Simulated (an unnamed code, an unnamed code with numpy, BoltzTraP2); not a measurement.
# LaSb (invented, started as zincblende): Seebeck coefficient, 900 K against p-type doping, fitted and tested on a withheld row

System: LaSb (invented, started as zincblende), 1 La and 1 Sb in the cell, space group F-43m. Cell as run: a = 5.149, b = 5.149, c = 5.149 Å, angles 60.0, 60.0, 60.0°, 2 atoms. From the study “Band extrema and thermoelectric coefficients of LaSb (invented, started as zincblende)”.

Method: DFT PBE, scalar-relativistic, plane waves, PAW (unnamed code). Settings shared by all rows: cutoff 420 eV. Semilocal functionals usually give gaps that are too small, and light masses that are too light along with them. Spin–orbit coupling is left out, which can shift and split bands of the heavier elements. The structure was built on a prototype and is not known to exist; its stability against other structures was not tested.

Boltzmann transport in rigid bands with a constant relaxation time, without phonon drag. Mean of the diagonal.

Computed values, one withheld:

```csv
p-type doping (cm⁻³),"Seebeck coefficient, 900 K (μV/K)"
1.000e17,227.4
1.000e18,650.7
3.000e18,691.5
1.000e19,609.2
3.000e19,516.5
1.000e20,?
3.000e20,318.4
1.000e21,215.2
```

Choose a law, fit it, and give the withheld Seebeck coefficient, 900 K (p-type doping = 1.000e20 cm⁻³).

**Law.** For a non-degenerate semiconductor the Seebeck coefficient moves by (k/e) ln 10 = 198 μV/K for each decade of carriers, a straight line in log10 n. Only rows with |S| over 200 μV/K (a picked bound, near the onset of degeneracy) and past any maximum of |S| are used. In symbols, S = c0 + c1 log10 n, with Seebeck coefficient, 900 K in μV/K.

**Fit.** Least squares on 4 rows: the means are 19.9885 for log10 n and 414.825 for the value; the sums about the means are Sxx = 2.50053 and Sxy = -493.171. So c1 = Sxy/Sxx = -197.227 and c0 = 414.825 − c1 × 19.9885 = 4357.09.

```
p-type doping (cm⁻³)  log10 n  computed     fit  computed − fit
            1.000e19       19     609.2  609.78           -0.58
            3.000e19   19.477     516.5  515.70            0.80
            3.000e20   20.477     318.4  318.47           -0.07
            1.000e21       21     215.2  215.32           -0.12
```

The slope is -197 μV/K a decade, 99 % of the non-degenerate 198.

**Prediction.** At p-type doping = 1.000e20 cm⁻³, log10 n = 20, so the law predicts 412.55 μV/K. The computed value is 413.0 μV/K, 0.45 above the prediction (0.1 % of it). The row lies between fitted rows, so this is an interpolation. The miss is about equal to the rms residual of the fit, 0.50.

Measured cost of this study's runs, whether or not they are used above (unnamed code, PBE, LaSb, 2 atoms, cutoff 420 eV), all on 2 threads of Arm Neoverse V2, shared host:

| run | k-mesh | dense mesh | runs | wall time |
| --- | --- | --- | --- | --- |
| SCF | 4×4×4 | – | 1 | 1.1 s |
| cell relaxation | 6×6×6 | – | 3 | 3.4 to 12 s each |
| SCF, dense-mesh levels and bands, from a saved state | 6×6×6 | 16×16×16 | 1 | 12 s |
| SCF and states at listed k-points, from a saved state | 6×6×6 | – | 3 | 3.8 to 14 s each |

[Launcher and loader lines and one remark on files are left out of these logs.]

[Logs are printed without paths, hosts, clocks, repeated set-up lines and the standing remarks that a program may print on its own settings, such as how far it seeks lower states.]

[Hosts, paths, dates, database ids (printed as entryN), source tags and the programs' standing remarks are cut or masked in the printed files.]
